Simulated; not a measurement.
# Cu(111) / 1 layer Ni(111) / Cu(111): resistance against film thickness, part 2 of 4

Aim: what a thin film of another metal adds to the resistance, first Cu(111) / 1 layer Ni(111) / Cu(111).

unnamed code; plane-wave DFT, PBE, PAW files, collinear spin; ballistic transport by layer matching (Landauer), zero bias; PAW set soft_1.

So far. Step 2 (With 1 layer): Open channels over k1 and k2. At 0.0080 eV from the Fermi level, spin up.

## Step 2: With 1 layer (continued)

Transmission over k1 and k2. At 0.0080 eV from the Fermi level, spin down.

Ten even steps from '0' (0.00) to '9' (1.00), each cell a mean:
```
59999876556678999641000000000012
59999974222347999984000000000000
58999999999999999998510000000000
47789999999999999997752000000000
36639999999999999999555300000000
35509999999988999999953541000000
46609999988877788899998255300000
57629999988765456789999945762000
58869999987640001467899998788411
59999999988630000015789999999973
89999999998740000001578999999997
54899999999874000000368899999999
52379989999987520000367899999889
50004774799998875434578899999377
40000256349999988777778899999066
30000003552899999888888999999055
30000000146369999999999999999266
40000000004667999999999999999676
50000000000268999999999999999998
50000000000016999997532235799999
52000000000001579998766556789999
84443322222334549676654444556676
```
Columns: k1 (b1) from -0.5 to 0.469; rows upwards: k2 (b2) from -0.5 to 0.469.

Valence density in the ca plane at fractional y = 0.667, with atoms of Cu and Ni within 0.2 Å of it. It is the smooth field of the valence electrons, not physical close to the nuclei.

Ten steps, logarithmic in the rise over the least value, from '0' (0 e/Å³) to '9' (46 e/Å³), each cell a mean:
```
01220000000121001210000001221012200000001220
01220000000121001210000001221012200000001220
00110012100111001110012100110001100121000110
00000046510000000000156300000000000365200000
00000169720000000000389510000000001598300000
00000169720000000000389510000000001598300000
00000046510000000000156300000000000365200000
00110012100010001110022100110001100122000110
```
Columns run along c (18.6 Å), rows up along a (2.6 Å). Atoms in or near the plane, at fractional coordinates: Cu at (0.17, 0.33), Ni at (0.50, 0.33), Cu at (0.83, 0.33).

ELF in the ca plane at fractional y = 0.667, with atoms of Cu and Ni within 0.2 Å of it. It is the smooth field of the valence electrons, not physical close to the nuclei.

Ten even steps from '0' (0.15) to '9' (0.90), each cell a mean:
```
00000100010000000000100110000000000000100000
00000100010000000000100110000000000000100000
00000000000000000000000000000000000000000000
10001000001000000000034101000100010000001000
11111005101111111110079301111111110053001111
11111006101111111110079301111111110053001111
10001000001000000000034101000100010000001000
00000000000000000000000000000000000000000000
```
Columns run along c (18.6 Å), rows up along a (2.6 Å). Atoms in or near the plane, at fractional coordinates: Cu at (0.17, 0.33), Ni at (0.50, 0.33), Cu at (0.83, 0.33).

Electrostatic potential energy in the ca plane at fractional y = 0.667, with atoms of Cu and Ni within 0.2 Å of it. With pseudopotentials it is smooth inside the atoms' cores, unlike the true potential.

Values in eV, 5 rows by 16 columns, each cell a mean:
```
  5   7  16  16  -2  12  -1  17  16   2  10  -2  15  15  11   2
 11  11   5  13   6  15   7  11   9   8  13   7  14   3  13   8
 17  16 -25  -2  16  18  16   5   5  16  18  17   7 -31  14  17
 18  16 -28  -4  17  19  17   6   6  17  18  17   5 -34  13  18
 13  13  -5   9  11  16  10   8   4  12  15  10  13  -8  14  12
```
Columns run along c (18.6 Å; values clipped at the 3rd and 97th percentile), rows up along a (2.6 Å). Atoms in or near the plane, at fractional coordinates: Cu at (0.17, 0.33), Ni at (0.50, 0.33), Cu at (0.83, 0.33).

The lead's potential steps by 6.6 meV from period to period, small in itself. The program estimates the junction's conductance to 3.6 % from the k-mesh, 0.6 % from the leads' distance from neutral and 1.7 % from their steps.

By hand: 1/G − 1/G_lead = 1/0.8354 − 1/1.081 = 0.272 fΩ m² with G in 10¹⁵ S/m².

## Step 3: With 2 layers, k-mesh 17×17×1, film layers 2

The stack now holds 2 film layers; the k-mesh follows the cell, and the energies span -0.27 to 0.27 eV.

System of this step: Cu(111) / 2 layers Ni(111) / Cu(111). The cell holds 12 atoms: 10 Cu and 2 Ni. Its edges and angles: a = 2.556 Å, b = 2.556 Å, c = 24.738 Å, α = 90.0°, β = 90.0°, γ = 120.0°. It derives from Cu and Ni. Regions: lead, 10 atoms (10 Cu); films, 2 atoms (2 Ni). The structure is stacked along c, and the current runs across the ab planes.

input.yaml

```yaml
crystal:
  lattice:
    - [2.5561627297, 0.0, 0.0]
    - [-1.2780813649, 2.2137018601, 0.0]
    - [0.0, 0.0, 24.7379448128]
  atoms:
    - { symbol: Cu, position: [0.0, 0.0, 0.0421841455] }
    - { symbol: Cu, position: [0.3333333333, 0.6666666667, 0.1265524366] }
    - { symbol: Cu, position: [0.6666666667, 0.3333333333, 0.2109207277] }
    - { symbol: Cu, position: [0.0, 0.0, 0.2952890188] }
    - { symbol: Ni, position: [0.3333333333, 0.6666666667, 0.3765524366], spin: 1.0 }
    - { symbol: Ni, position: [0.6666666667, 0.3333333333, 0.4547109812], spin: 1.0 }
    - { symbol: Cu, position: [0.0, 0.0, 0.535974399] }
    - { symbol: Cu, position: [0.3333333333, 0.6666666667, 0.6203426901] }
    - { symbol: Cu, position: [0.6666666667, 0.3333333333, 0.7047109812] }
    - { symbol: Cu, position: [0.0, 0.0, 0.7890792723] }
    - { symbol: Cu, position: [0.3333333333, 0.6666666667, 0.8734475634] }
    - { symbol: Cu, position: [0.6666666667, 0.3333333333, 0.9578158545] }
magnetization:
  spin_polarized: true
kpoints:
  mp_grid: { grid: [17, 17, 1] }
hamiltonian:
  xc: pbe
  pseudopotentials: { kind: paw, paw: { folder: soft_1 } }
scf:
  occupations: { method: fermi_dirac, width: 0.1 }
output:
  transmission:
    leads: [[0, 1]]
    kmesh: [32, 32]
    e_range: [-0.27, 0.27]
    de: 0.036
  write_potential: true
  write_density: true
  volumetric_format: npy
```

Command:

```bash
$ dft run input.yaml --threads 4 --pin off --max-ram 15360MiB --backend cpu --events-out ev --progress --plain --runs-dir out
```

Numbers of over 12 decimals in the logs are rounded to 6 here.

Log:

```text
[...]
Crystal: 12 atoms, lattice volume = 139.982 Å³
Basis set: ecut = 420 eV, 2789 PW (Γ)
Bands: 137, of which v1, the nominal top of the filled ones, is band 113 counted from 1 (112 counted from 0)
Symmetry: 12 space group operations
[...]
k-points: 33 of 289
[...]
Starting moments: Σ|m| = 2 μB on 2 of 12 sites
[...]
points     : 102, standing for a mesh of 32 x 32
[...]
filled         : 22.0 meV over the level at which it is neutral
    channels       : 7.880859e-1 up, 7.880859e-1 down
[...]
slowest decay  : 0.0544 /Å at (0.0938, 0.0000)
  junction   : crystal 0 to crystal 0, -1.39 to 21.26 Å
    transmission   : 6.311404e-1 up, 5.264273e-1 down
[...]
resistance     : 3.1969e-4 Ω µm² beyond half of each lead's own
[key lines of the parts left out:]
SCF converged after 26 iterations
Magnetization: 0.8486 μB (113.4243 up, 112.5757 down)
Free energy (F): -77931.289528 eV
Fermi energy:    16.577241 eV
```

It took 2.2 min on 4 threads of Intel Xeon Platinum 8375C at 2.90GHz (Ice Lake), shared host; peak memory 1.4 GiB.

This step gave:

```
free energy                                                                : -77931.2895 eV
energy at zero smearing                                                    : -77931.1778 eV
Fermi energy                                                               : 16.58 eV
magnetization                                                              : 0.8486 μB
absolute magnetization                                                     : 1.022 μB
step of the lead's potential                                               : 3.6 meV
lead conductance per cell                                                  : 0.7897 G₀
conductance of the junction                                                : 7.79e14 S/m²
junction conductance per cell                                              : 0.5692 G₀
estimated errors of the junction's conductance                             : 0.1, 0, 1.8, 1.5, 0.5 % (energy step, band edges, k-mesh, leads' steps, distance from neutral)
area resistance that the stack adds (contact term taken off, spin by spin) : 0.3197 fΩ m²
```

Per spin. The transmission, zone mean by energy, zero at the Fermi level:

| energy (eV) | T up | T down |
| --- | --- | --- |
| -0.270 | 0.596 | 0.609 |
| -0.234 | 0.598 | 0.622 |
| -0.198 | 0.592 | 0.599 |
| -0.162 | 0.603 | 0.584 |
| -0.126 | 0.623 | 0.546 |
| -0.090 | 0.629 | 0.511 |
| -0.054 | 0.631 | 0.479 |
| -0.018 | 0.631 | 0.498 |
| 0.018 | 0.631 | 0.526 |
| 0.054 | 0.633 | 0.505 |
| 0.090 | 0.639 | 0.508 |
| 0.126 | 0.648 | 0.512 |
| 0.162 | 0.653 | 0.529 |
| 0.198 | 0.657 | 0.535 |
| 0.234 | 0.658 | 0.545 |
| 0.270 | 0.659 | 0.557 |

The conductance of the junction is 7.8e14 S/m², 6.7 % under the 8.4e14 S/m² of the last finished run.

## Step 4: With 3 layers, k-mesh 17×17×1, film layers 3

The stack now holds 3 film layers; the k-mesh follows the cell, and the energies span -0.27 to 0.27 eV.

System of this step: Cu(111) / 3 layers Ni(111) / Cu(111). The cell holds 12 atoms: 9 Cu and 3 Ni. Cell: a = 2.556 Å, b = 2.556 Å, c = 24.584 Å, α = 90.0°, β = 90.0°, γ = 120.0°. It derives from Cu and Ni. Regions: lead, 9 atoms (9 Cu); films, 3 atoms (3 Ni). The structure is stacked along c, and the current runs across the ab planes.

input.yaml, the sections that differ from step 3:

```yaml
crystal:
  lattice:
    - [2.5561627297, 0.0, 0.0]
    - [-1.2780813649, 2.2137018601, 0.0]
    - [0.0, 0.0, 24.5843284446]
  atoms:
    - { symbol: Cu, position: [0.0, 0.0, 0.0424477352] }
    - { symbol: Cu, position: [0.3333333333, 0.6666666667, 0.1273432057] }
    - { symbol: Cu, position: [0.6666666667, 0.3333333333, 0.2122386761] }
    - { symbol: Cu, position: [0.0, 0.0, 0.2971341466] }
    - { symbol: Ni, position: [0.3333333333, 0.6666666667, 0.3789053428], spin: 1.0 }
    - { symbol: Ni, position: [0.6666666667, 0.3333333333, 0.4575522648], spin: 1.0 }
    - { symbol: Ni, position: [0.0, 0.0, 0.5361991867], spin: 1.0 }
    - { symbol: Cu, position: [0.3333333333, 0.6666666667, 0.617970383] }
    - { symbol: Cu, position: [0.6666666667, 0.3333333333, 0.7028658534] }
    - { symbol: Cu, position: [0.0, 0.0, 0.7877613239] }
    - { symbol: Cu, position: [0.3333333333, 0.6666666667, 0.8726567943] }
    - { symbol: Cu, position: [0.6666666667, 0.3333333333, 0.9575522648] }
# magnetization, kpoints, hamiltonian, scf, output: as in step 3
```

Log:

```text
[...]
Crystal: 12 atoms, lattice volume = 139.112 Å³
Basis set: ecut = 420 eV, 2789 PW (Γ)
Bands: 137, of which v1, the nominal top of the filled ones, is band 113 counted from 1 (112 counted from 0)
Symmetry: 12 space group operations
[...]
k-points: 33 of 289
[...]
Starting moments: Σ|m| = 3 μB on 3 of 12 sites
[...]
points     : 102, standing for a mesh of 32 x 32
[...]
filled         : 21.8 meV over the level at which it is neutral
    channels       : 7.880859e-1 up, 7.880859e-1 down
[...]
slowest decay  : 0.0545 /Å at (0.0938, 0.0000)
  junction   : crystal 0 to crystal 0, -0.70 to 21.80 Å
    transmission   : 6.268567e-1 up, 5.062376e-1 down
[...]
resistance     : 3.1352e-4 Ω µm² beyond half of each lead's own
[key lines of the parts left out:]
SCF converged after 24 iterations
Magnetization: 1.5356 μB (113.2678 up, 111.7322 down)
Free energy (F): -77145.823819 eV
Fermi energy:    16.692695 eV
```

It took 2.4 min on 4 threads; peak memory 1.4 GiB.

This step gave:

* free energy: -77145.8238 eV
* energy at zero smearing: -77145.6951 eV
* Fermi energy: 16.69 eV
* magnetization: 1.536 μB
* absolute magnetization: 1.813 μB
* step of the lead's potential: 5.5 meV
* lead conductance per cell: 0.7896 G₀
* conductance of the junction: 7.92e14 S/m²
* junction conductance per cell: 0.5785 G₀
* estimated errors of the junction's conductance: 0.2, 0, 1.9, 1.6, 0.8 % (energy step, band edges, k-mesh, leads' steps, distance from neutral)
* area resistance that the stack adds (contact term taken off, spin by spin): 0.3135 fΩ m²

Per spin. The transmission, zone mean by energy, zero at the Fermi level:

| energy (eV) | T up | T down |
| --- | --- | --- |
| -0.270 | 0.588 | 0.615 |
| -0.234 | 0.586 | 0.608 |
| -0.198 | 0.587 | 0.581 |
| -0.162 | 0.607 | 0.603 |
| -0.126 | 0.615 | 0.602 |
| -0.090 | 0.620 | 0.575 |
| -0.054 | 0.623 | 0.562 |
| -0.018 | 0.625 | 0.544 |
| 0.018 | 0.627 | 0.506 |
| 0.054 | 0.633 | 0.503 |
| 0.090 | 0.647 | 0.502 |
| 0.126 | 0.657 | 0.556 |
| 0.162 | 0.659 | 0.572 |
| 0.198 | 0.660 | 0.553 |
| 0.234 | 0.660 | 0.538 |
| 0.270 | 0.662 | 0.547 |

The conductance of the junction is 7.9e14 S/m², 1.6 % over the 7.8e14 S/m² of the last finished run, within the error estimates, leads' steps apart, of 1.8 and 1.9 %.

## Step 5: With 4 layers, k-mesh 17×17×1, film layers 4

The stack now holds 4 film layers; the k-mesh follows the cell, and the energies span -0.27 to 0.27 eV.

System of this step: Cu(111) / 4 layers Ni(111) / Cu(111). The cell holds 12 atoms: 8 Cu and 4 Ni. Its edges and angles: a = 2.556 Å, b = 2.556 Å, c = 24.431 Å, α = 90.0°, β = 90.0°, γ = 120.0°. It derives from Cu and Ni. Regions: lead, 8 atoms (8 Cu); films, 4 atoms (4 Ni). The structure is stacked along c, and the current runs across the ab planes.

input.yaml, the sections that differ from step 4:

```yaml
crystal:
  lattice:
    - [2.5561627297, 0.0, 0.0]
    - [-1.2780813649, 2.2137018601, 0.0]
    - [0.0, 0.0, 24.4307120764]
  atoms:
    - { symbol: Cu, position: [0.0, 0.0, 0.0427146397] }
    - { symbol: Cu, position: [0.3333333333, 0.6666666667, 0.1281439192] }
    - { symbol: Cu, position: [0.6666666667, 0.3333333333, 0.2135731986] }
    - { symbol: Cu, position: [0.0, 0.0, 0.2990024781] }
    - { symbol: Ni, position: [0.3333333333, 0.6666666667, 0.3812878383], spin: 1.0 }
    - { symbol: Ni, position: [0.6666666667, 0.3333333333, 0.4604292794], spin: 1.0 }
    - { symbol: Ni, position: [0.0, 0.0, 0.5395707206], spin: 1.0 }
    - { symbol: Ni, position: [0.3333333333, 0.6666666667, 0.6187121617], spin: 1.0 }
    - { symbol: Cu, position: [0.6666666667, 0.3333333333, 0.7009975219] }
    - { symbol: Cu, position: [0.0, 0.0, 0.7864268014] }
    - { symbol: Cu, position: [0.3333333333, 0.6666666667, 0.8718560808] }
    - { symbol: Cu, position: [0.6666666667, 0.3333333333, 0.9572853603] }
# magnetization, kpoints, hamiltonian, scf, output: as in step 4
```

Log:

```text
[...]
Crystal: 12 atoms, lattice volume = 138.243 Å³
Basis set: ecut = 420 eV, 2775 PW (Γ)
Bands: 137, of which v1, the nominal top of the filled ones, is band 112 counted from 1 (111 counted from 0)
Symmetry: 12 space group operations
[...]
k-points: 33 of 289
[...]
Starting moments: Σ|m| = 4 μB on 4 of 12 sites
[...]
points     : 102, standing for a mesh of 32 x 32
[...]
filled         : 25.0 meV over the level at which it is neutral
    channels       : 7.880859e-1 up, 7.880859e-1 down
[...]
slowest decay  : 0.0552 /Å at (0.0938, 0.0000)
  junction   : crystal 0 to crystal 0, 0.70 to 23.04 Å
    transmission   : 6.086764e-1 up, 6.245673e-1 down
[...]
resistance     : 2.7979e-4 Ω µm² beyond half of each lead's own
[key lines of the parts left out:]
SCF converged after 26 iterations
Magnetization: 2.1331 μB (113.0665 up, 110.9335 down)
Free energy (F): -76360.357781 eV
Fermi energy:    16.806240 eV
```

The job ended after 2.3 min (4 threads; peak memory 1.4 GiB; 8.4 min of CPU time).

This step gave:

* free energy: -76360.3578 eV
* energy at zero smearing: -76360.2079 eV
* Fermi energy: 16.81 eV
* magnetization: 2.133 μB
* absolute magnetization: 2.502 μB
* step of the lead's potential: 5.4 meV
* estimated errors of the lead's conductance: 0, 2.9, 0.2 % (band edges, k-mesh, distance from neutral)
* lead conductance per cell: 0.7899 G₀
* conductance of the junction: 8.30e14 S/m²
* junction conductance per cell: 0.6064 G₀
* estimated errors of the junction's conductance: 0, 0, 2, 2.2, 0.7 % (energy step, band edges, k-mesh, leads' steps, distance from neutral)
* area resistance that the stack adds (contact term taken off, spin by spin): 0.2798 fΩ m²

Per spin. The transmission, zone mean by energy, zero at the Fermi level:

| energy (eV) | T up | T down |
| --- | --- | --- |
| -0.270 | 0.560 | 0.562 |
| -0.234 | 0.566 | 0.563 |
| -0.198 | 0.572 | 0.577 |
| -0.162 | 0.577 | 0.566 |
| -0.126 | 0.582 | 0.604 |
| -0.090 | 0.588 | 0.596 |
| -0.054 | 0.594 | 0.601 |
| -0.018 | 0.601 | 0.614 |
| 0.018 | 0.609 | 0.625 |
| 0.054 | 0.623 | 0.611 |
| 0.090 | 0.632 | 0.556 |
| 0.126 | 0.634 | 0.531 |
| 0.162 | 0.637 | 0.550 |
| 0.198 | 0.640 | 0.564 |
| 0.234 | 0.642 | 0.533 |
| 0.270 | 0.643 | 0.515 |

The conductance of the junction is 8.3e14 S/m², 4.8 % over the 7.9e14 S/m² of the last finished run.

## Step 6: With 5 layers, k-mesh 17×17×1, film layers 5

The stack now holds 5 film layers; the k-mesh follows the cell, and the energies span -0.27 to 0.27 eV.

System of this step: Cu(111) / 5 layers Ni(111) / Cu(111). The cell holds 15 atoms: 10 Cu and 5 Ni. Cell: a = 2.556 Å, b = 2.556 Å, c = 30.538 Å, α = 90.0°, β = 90.0°, γ = 120.0°. It derives from Cu and Ni. Regions: lead, 10 atoms (10 Cu); films, 5 atoms (5 Ni). The structure is stacked along c, and the current runs across the ab planes.

input.yaml, the sections that differ from step 5:

```yaml
crystal:
  lattice:
    - [2.5561627297, 0.0, 0.0]
    - [-1.2780813649, 2.2137018601, 0.0]
    - [0.0, 0.0, 30.5383900955]
  atoms:
    - { symbol: Cu, position: [0.0, 0.0, 0.0341717118] }
    - { symbol: Cu, position: [0.3333333333, 0.6666666667, 0.1025151353] }
    - { symbol: Cu, position: [0.6666666667, 0.3333333333, 0.1708585589] }
    - { symbol: Cu, position: [0.0, 0.0, 0.2392019825] }
    - { symbol: Ni, position: [0.3333333333, 0.6666666667, 0.3050302707], spin: 1.0 }
    - { symbol: Ni, position: [0.6666666667, 0.3333333333, 0.3683434236], spin: 1.0 }
    - { symbol: Ni, position: [0.0, 0.0, 0.4316565764], spin: 1.0 }
    - { symbol: Ni, position: [0.3333333333, 0.6666666667, 0.4949697293], spin: 1.0 }
    - { symbol: Ni, position: [0.6666666667, 0.3333333333, 0.5582828822], spin: 1.0 }
    - { symbol: Cu, position: [0.0, 0.0, 0.6241111704] }
    - { symbol: Cu, position: [0.3333333333, 0.6666666667, 0.692454594] }
    - { symbol: Cu, position: [0.6666666667, 0.3333333333, 0.7607980175] }
    - { symbol: Cu, position: [0.0, 0.0, 0.8291414411] }
    - { symbol: Cu, position: [0.3333333333, 0.6666666667, 0.8974848647] }
    - { symbol: Cu, position: [0.6666666667, 0.3333333333, 0.9658282882] }
# magnetization, kpoints, hamiltonian, scf, output: as in step 5
```

Log:

```text
[...]
Crystal: 15 atoms, lattice volume = 172.804 Å³
Basis set: ecut = 420 eV, 3445 PW (Γ)
Bands: 171, of which v1, the nominal top of the filled ones, is band 140 counted from 1 (139 counted from 0)
Symmetry: 12 space group operations
[...]
k-points: 33 of 289
[...]
Starting moments: Σ|m| = 5 μB on 5 of 15 sites
[...]
points     : 102, standing for a mesh of 32 x 32
[...]
filled         : 15.6 meV over the level at which it is neutral
    channels       : 7.880859e-1 up, 7.880859e-1 down
[...]
slowest decay  : 0.0514 /Å at (0.0938, 0.0000)
  junction   : crystal 0 to crystal 0, -1.39 to 27.06 Å
    transmission   : 6.094181e-1 up, 5.869152e-1 down
[...]
resistance     : 2.9034e-4 Ω µm² beyond half of each lead's own
[key lines of the parts left out:]
SCF converged after 27 iterations
Magnetization: 2.7567 μB (141.3783 up, 138.6217 down)
Free energy (F): -95450.451819 eV
Fermi energy:    16.807826 eV
```

Elapsed: 3.3 min, on 4 threads; peak memory 1.9 GiB; 12 min of CPU time.

This step gave:

```yaml
free_energy: -95450.4518 eV
energy_at_zero_smearing: -95450.2650 eV
magnetization: 2.757 μB
absolute_magnetization: 3.219 μB
step_of_the_lead_s_potential: 3 meV
estimated_errors_of_the_lead_s_conductance: 0, 2.9, 0.1 % (band edges, k-mesh, distance from neutral)
lead_conductance_per_cell: 0.7893 G₀
conductance_of_the_junction: 8.23e14 S/m²
junction_conductance_per_cell: 0.6008 G₀
estimated_errors_of_the_junction_s_conductance: 0.4, 0, 2.3, 1.1, 0.1 % (energy step, band edges, k-mesh, leads' steps, distance from neutral)
area_resistance_that_the_stack_adds_contact_term_taken_off_spin_by_spin: 0.2903 fΩ m²
```

Per spin. Transmission, zone mean against energy, zero at the Fermi level:

| energy (eV) | T up | T down |
| --- | --- | --- |
| -0.270 | 0.551 | 0.529 |
| -0.234 | 0.562 | 0.547 |
| -0.198 | 0.568 | 0.553 |
| -0.162 | 0.576 | 0.565 |
| -0.126 | 0.578 | 0.590 |
| -0.090 | 0.585 | 0.580 |
| -0.054 | 0.591 | 0.620 |
| -0.018 | 0.599 | 0.618 |
| 0.018 | 0.609 | 0.587 |
| 0.054 | 0.607 | 0.587 |
| 0.090 | 0.612 | 0.567 |
| 0.126 | 0.620 | 0.521 |
| 0.162 | 0.626 | 0.493 |
| 0.198 | 0.630 | 0.491 |
| 0.234 | 0.634 | 0.504 |
| 0.270 | 0.639 | 0.534 |

The conductance of the junction is 8.2e14 S/m², 0.92 % under the 8.3e14 S/m² of the last finished run, within the error estimates, leads' steps apart, of 2 and 2.3 %.

(Part 2 of 4 ends here.)

[Logs are printed without paths, hosts, clocks, repeated set-up lines and the standing remarks that a program may print on its own settings, such as how far it seeks lower states.]

[Hosts, paths, dates, database ids (printed as entryN), source tags and the programs' standing remarks are cut or masked in the printed files.]
